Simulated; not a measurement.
## Stack of honeycomb ZnO under Hf2CO2 MXene, shifted by a third of the diagonal in a perpendicular field: atoms held, field 0, start network

Plane-wave DFT, PBE-D3(BJ), built-in PAW.

A sawtooth potential applies the field, turning back in the middle of the vacuum. With the dipole correction the typed value is the field outside the slab. The induced dipole is small, so the SCF threshold is tight.

input.yaml

```yaml
crystal:
  lattice:
    - [3.2613589856, 0.0, 0.0]
    - [-1.6306794928, 2.8244197324, 0.0]
    - [0.0, 0.0, 25.9281198658]
  atoms:
    - { symbol: O, position: [0.6666666667, 0.3333333333, 0.3471134832] }
    - { symbol: Zn, position: [0.3333333333, 0.6666666667, 0.3477333708] }
    - { symbol: O, position: [0.6666666667, 0.3333333333, 0.4745139883] }
    - { symbol: Hf, position: [0.0, 0.0, 0.510606388] }
    - { symbol: C, position: [0.3333333333, 0.6666666667, 0.5636463024] }
    - { symbol: Hf, position: [0.6666666667, 0.3333333333, 0.6166978947] }
    - { symbol: O, position: [0.0, 0.0, 0.6528865168] }
kpoints:
  mp_grid: { grid: [18, 18, 1] }
  band_path:
    path: [[0, 0, 0], [0.5, 0, 0], [0.33333333, 0.33333333, 0], [0, 0, 0]]
    npoints: 16
hamiltonian:
  xc: pbe
  dispersion: d3bj
scf:
  occupations: { method: fermi_dirac, width: 0.02585 }
  convergence: { dr2_threshold: 1.0e-10 }
efield:
  axis: 3
  dipole_correction: true
  ramp_position: 0.97
  ramp_width: 0.06
  amplitude: 0
output:
  dos: { projected: true, e_range: [-6, 5] }
  write_potential: true
  write_density: true
  volumetric_format: npy
  elf: true
```

On the command line:

```bash
> dft run input.yaml --threads 2 --pin off --max-ram 3072MiB --backend cpu --events-out ev --progress --plain --runs-dir out
```

Q: Predict the electron's electrostatic potential energy less the Fermi level against z.

The 86 valence electrons fill 43 bands exactly, which allows a gap.

Valence density in the ca plane at fractional y = 0.333, with atoms of O and Hf within 0.2 Å of it. It is the smooth field of the valence electrons, not physical close to the nuclei.

ELF in the ca plane at fractional y = 0.333, with atoms of O and Hf within 0.2 Å of it.

This step gave:

```yaml
dipole_along_the_normal: 0.005204 e·Å
gap_along_the_path: 0.6975 eV
smallest_direct_gap_along_the_path: 1.645 eV
step_between_the_vacuum_levels: -0.1021 eV
ionisation_energy_upper_face: 5.093 eV
electron_affinity_upper_face: 4.396 eV
ionisation_energy_lower_face: 5.196 eV
gap_the_smaller_of_path_and_mesh: 0.6975 eV
```

Running mean over a fixed 2.7 Å (it still follows the layers) of the planar mean; the ramp of the sawtooth is left out. Electron's electrostatic potential energy less the Fermi level against z:

| z (Å) | electron's electrostatic potential energy less the Fermi level (eV) |
| --- | --- |
| 3.5 | 4.86 |
| 4.0 | 4.85 |
| 4.5 | 4.85 |
| 5.0 | 4.85 |
| 5.5 | 4.85 |
| 6.0 | 4.82 |
| 6.5 | 4.70 |
| 7.0 | 4.10 |
| 7.5 | 1.74 |
| 8.0 | -1.42 |
| 8.5 | -2.92 |
| 9.0 | -3.17 |
| 9.5 | -3.02 |
| 10.0 | -1.72 |
| 10.5 | 0.863 |
| 11.0 | 1.30 |
| 11.5 | -1.19 |
| 12.0 | -4.40 |
| 12.5 | -7.27 |
| 13.0 | -9.14 |
| 13.5 | -10.2 |
| 14.0 | -9.59 |
| 14.5 | -9.20 |
| 15.0 | -9.30 |
| 15.5 | -10.0 |
| 16.0 | -9.81 |
| 16.5 | -8.17 |
| 17.0 | -5.79 |
| 17.5 | -2.52 |
| 18.0 | 0.803 |
| 18.5 | 3.40 |
| 19.0 | 4.53 |
| 19.5 | 4.71 |
| 20.0 | 4.74 |
| 20.5 | 4.75 |
| 21.0 | 4.75 |
| 21.5 | 4.75 |
| 22.0 | 4.75 |
| 22.5 | 4.75 |

The density of states has structure finer than the step of the table below, so its rows give means over 0.25 eV, whole bins alone (the curve runs from -6 to 2.35 eV). Peaks (eV: height): -5.700: 23.5, -5.640: 25.0, -5.370: 13.9, -5.200: 34.0, -5.150: 24.1, -5.090: 22.8, -4.980: 25.7.

The density of states by energy, zero at the Fermi level of the run, which the smearing sets inside the gap; means over each step:

| energy (eV) | density of states (states/eV a cell) |
| --- | --- |
| -5.75 | 11.2 |
| -5.50 | 10.2 |
| -5.25 | 15.9 |
| -5.00 | 15.8 |
| -4.75 | 6.37 |
| -4.50 | 9.30 |
| -4.25 | 1.18 |
| -4.00 | 1.77 |
| -3.75 | 1.66 |
| -3.50 | 2.86 |
| -3.25 | 4.09 |
| -3.00 | 3.51 |
| -2.75 | 3.44 |
| -2.50 | 3.53 |
| -2.25 | 6.13 |
| -2.00 | 5.45 |
| -1.75 | 4.63 |
| -1.50 | 3.65 |
| -1.25 | 4.19 |
| -1.00 | 1.22 |
| -0.75 | 0.828 |
| -0.50 | 0.527 |
| -0.25 | 0.0397 |
| 0.00 | 0 |
| 0.25 | 0.0215 |
| 0.50 | 0.871 |
| 0.75 | 1.12 |
| 1.00 | 1.42 |
| 1.25 | 2.10 |
| 1.50 | 1.61 |
| 1.75 | 1.13 |
| 2.00 | 0.887 |

Projected DOS per atom over height of the atomic layer and energy from the Fermi level. Layers: ZnO O Hf C Hf O from below.

Values in states/eV, 22 rows by 6 columns, each cell a mean:
```
0.09 0.05 0.30 0.06 0.29 0.05
0.06 0.05 0.39 0.05 0.38 0.05
0.04 0.12 0.71 0.12 0.70 0.12
0.00 0.14 0.55 0.09 0.55 0.14
0.00 0.13 0.36 0.05 0.36 0.13
0.00 0.02 0.06 0.00 0.06 0.02
0.00 0.00 0.00 0.00 0.00 0.00
0.22 0.00 0.00 0.01 0.00 0.00
0.31 0.03 0.03 0.18 0.03 0.03
1.46 0.06 0.07 0.27 0.07 0.05
1.06 0.29 0.21 0.93 0.22 0.27
0.86 0.46 0.45 1.87 0.44 0.47
0.91 0.32 0.36 1.32 0.35 0.32
0.75 0.20 0.29 0.88 0.28 0.22
0.51 0.45 0.45 1.12 0.45 0.46
0.52 0.23 0.25 0.67 0.25 0.24
0.75 0.01 0.01 0.03 0.01 0.01
0.34 1.04 0.15 0.12 0.16 1.16
0.27 2.54 0.62 0.46 0.66 2.64
4.43 2.88 0.98 0.53 0.96 2.80
2.60 1.67 0.68 0.22 0.71 1.73
2.28 1.36 0.62 0.20 0.60 1.29
```
Columns: height of the atomic layer (Å) from 9.01 to 16.9 (not evenly spaced); rows upwards: energy from the Fermi level (eV) from -5.96 to 2.32.

The electronic bands at the labelled points (eV, zero at the Fermi level of the run, which the smearing sets inside the gap):

| point | band 40 | band 41 | band 42 | band 43 | band 44 | band 45 | band 46 | band 47 |
| --- | --- | --- | --- | --- | --- | --- | --- | --- |
| Γ | -0.62 | -0.62 | -0.34 | -0.34 | 1.37 | 1.64 | 1.64 | 2.01 |
| halfway | -2.10 | -1.78 | -1.67 | -1.26 | 0.87 | 2.89 | 3.05 | 3.30 |
| M | -2.25 | -2.12 | -1.77 | -1.29 | 0.36 | 2.91 | 4.06 | 4.20 |
| halfway | -2.97 | -2.71 | -2.36 | -1.20 | 1.28 | 3.09 | 3.39 | 3.89 |
| K | -3.11 | -3.06 | -3.06 | -1.10 | 1.98 | 2.95 | 2.99 | 3.90 |
| halfway | -2.37 | -1.92 | -1.83 | -1.74 | 1.36 | 2.47 | 3.40 | 3.50 |
| Γ | -0.62 | -0.62 | -0.34 | -0.34 | 1.37 | 1.64 | 1.64 | 2.01 |

Electrostatic potential energy in the ca plane at fractional y = 0.333, with atoms of O and Hf within 0.2 Å of it. With pseudopotentials it is smooth inside the atoms' cores, unlike the true potential.

Ten even steps from '0' (-38 eV) to '9' (8 eV), each cell a mean:
```
99999999999999999999987899999987777888863235
99999999999999999999820499999820278898730002
99999999999999999999600189999600078998620101
99999999999999999999831499999831388898730002
99999999999999999999987899999987777888864346
99999999999999999999987899999998755788887778
99999999999999999999877889999987645678888888
99999999999999999999988899999998766788887778
```
Columns run along c (16.0 Å, from fractional 0.04 to 0.66 of the cell; values clipped at the 3rd and 97th percentile), rows up along a (3.3 Å). Atoms in or near the plane, at fractional coordinates: O at (0.35, 0.67), O at (0.47, 0.67), Hf at (0.62, 0.67).

Ten steps, logarithmic in the rise over the least value, from '0' (0 e/Å³) to '9' (29 e/Å³), each cell a mean:
```
00000000000000000000123210000123211111124542
00000000000000000001355420000255521000147885
00000000000000000001366531001366531000158996
00000000000000000001245420000245421001147874
00000000000000000000122210000122211111123442
00000000000000000000011100000001122111111111
00000000000000000000011100000000123222111111
00000000000000000000011100000001122111111111
```
Columns run along c (16.0 Å, from fractional 0.04 to 0.66 of the cell), rows up along a (3.3 Å). Atoms in or near the plane, at fractional coordinates: O at (0.35, 0.67), O at (0.47, 0.67), Hf at (0.62, 0.67).

Ten even steps from '0' (0.00) to '9' (0.84), each cell a mean:
```
00000000136776420037885211453256421210000000
00000001369989840069989621211699951000000000
00000001479759950169758831112899961000000000
00000001369989840059989621222699841000000000
00000000135665420036874212453245322210000000
00000000011222110002211222587411256531000000
00000000011111100000001332688622477641000000
00000000011221110002321222577311245531000000
```
Columns run along c (16.0 Å, from fractional 0.18 to 0.80 of the cell), rows up along a (3.3 Å). Atoms in or near the plane, at fractional coordinates: O at (0.35, 0.67), O at (0.47, 0.67), Hf at (0.62, 0.67).

Measured cost: 90 s on 2 threads of Intel Xeon at 2.50GHz (Skylake/Cascade Lake), shared host (SCF, bands and DOS, PBE-D3(BJ), Hf2ZnCO3, 7 atoms, k-mesh 18×18×1, cutoff 420 eV).

[Logs are printed without paths, hosts, clocks, repeated set-up lines and the standing remarks that a program may print on its own settings, such as how far it seeks lower states.]

[Hosts, paths, dates, database ids (printed as entryN), source tags and the programs' standing remarks are cut or masked in the printed files.]

[Maps of the electrostatic potential energy from the program leave out the sawtooth potential of an applied field or a dipole correction, so their vacuum need not be flat; planar profiles and work functions include it.]
